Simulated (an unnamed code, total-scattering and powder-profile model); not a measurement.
# Sc2Ni2I: G(r) from the structure

Space group P-6m2 (no. 187), a = 3.8493 Å, c = 7.6666 Å.

```
site  atom    x    y       z
  1f     I  2/3  1/3     1/2
  1e    Ni  2/3  1/3       0
  1c    Ni  1/3  2/3       0
  2g    Sc    0    0  0.7930
```

A made-up structure: cell and coordinates come from a PBEsol relaxation of a made-up starting structure.

Simulated PDF in the usual small-box form: Gaussian pair peaks weighted by bi bj/⟨b⟩² (atomic numbers for X-rays), the baseline −4πρ₀r, resolution damping and a Fourier cut at Qmax. Settings: neutron weights, Uiso I 0.0108, Ni 0.0117, Sc 0.0121 Å², Qmax 40 Å⁻¹, Qdamp 0.017 Å⁻¹, Qbroad 0.02 Å⁻¹, δ₂ 2 Å², r up to 10.0 Å.

Q: Where are the maxima of G(r), and which pairs make the first ones?

| maximum (Å) | G (Å⁻²) | heaviest pairs near it |
| --- | --- | --- |
| 2.22 | 0.5 | Ni–Ni 2.222 Å, 3 per Ni on average |
| 2.73 | 4.9 | Ni–Sc 2.731 Å, 6 per Ni on average |
| 3.85 | 2.5 | Sc–Sc 3.849 Å, 6 per Sc on average; Ni–Ni 3.849 Å, 6 per Ni on average |

Weights bi bj/⟨b⟩² an atom pair: I–I 0.27, I–Ni 0.53, I–Sc 0.64, Ni–Ni 1.04, Ni–Sc 1.24, Sc–Sc 1.48.

Further pairs under 3.3 Å, not among the heaviest above: I–Sc 3.160 Å, 6 per I; Sc–Sc 3.173 Å, 1 per Sc.

Maxima of clear prominence from the shortest distance on, r in Å (G in Å⁻²): 2.22 (0.5), 2.73 (4.9), 3.85 (2.5), 4.75 (1.3), 6.03 (3.8), 7.64 (0.8), 8.47 (3.7).

```text
 1.00  -0.64   1.20  -0.77   1.40  -0.89   1.60  -1.02
 1.80  -1.15   2.00  -0.95   2.20   0.46   2.40  -0.63
 2.60   2.39   2.80   4.01   3.00  -0.13   3.20  -0.14
 3.40  -1.69   3.60  -1.18   3.80   2.22   4.00   0.28
 4.20  -1.97   4.40  -0.66   4.60   0.72   4.80   1.23
 5.00   0.11   5.20  -1.96   5.40  -2.10   5.60  -2.23
 5.80   0.52   6.00   3.70   6.20   2.06   6.40   0.26
 6.60  -0.02   6.80  -1.82   7.00  -2.60   7.20  -3.01
 7.40  -1.37   7.60   0.74   7.80   0.11   8.00   1.47
 8.20   2.81   8.40   3.52   8.60   2.50   8.80  -0.57
 9.00  -1.48   9.20  -3.85   9.40  -3.74   9.60  -0.58
 9.80   1.08  10.00   3.14
```
(pairs of r in Å and G in Å⁻²)

Partial contributions at the maxima (each with its share of the baseline):

```
r (Å)  I-I  I-Ni  I-Sc  Ni-Ni  Ni-Sc  Sc-Sc
 2.20  0.0  -0.1  -0.1    1.6   -0.6   -0.3
 2.70  0.0  -0.1  -0.2   -0.3    5.7   -0.4
 3.80  0.2   0.1  -0.2    1.3   -1.0    1.8
 4.70  0.0  -0.1  -0.2   -0.3    2.2   -0.3
 6.00  0.0   0.1   0.2    0.2    2.8    0.4
 7.60  0.1   0.3  -0.5    0.2   -0.1    0.7
 8.50  0.1   0.2  -0.1    0.5    1.7    1.2
```

Cost of the run (unnamed code, cell relaxation, PBEsol, spin-polarised, Sc2Ni2I, 5 atoms, k-mesh 8×8×4, cutoff 420 eV): 96 s of wall time on 4 threads of Arm Neoverse V1, shared host.

[Logs are printed without paths, hosts, clocks, repeated set-up lines and the standing remarks that a program may print on its own settings, such as how far it seeks lower states.]

[A formula made up here can match a known compound.]
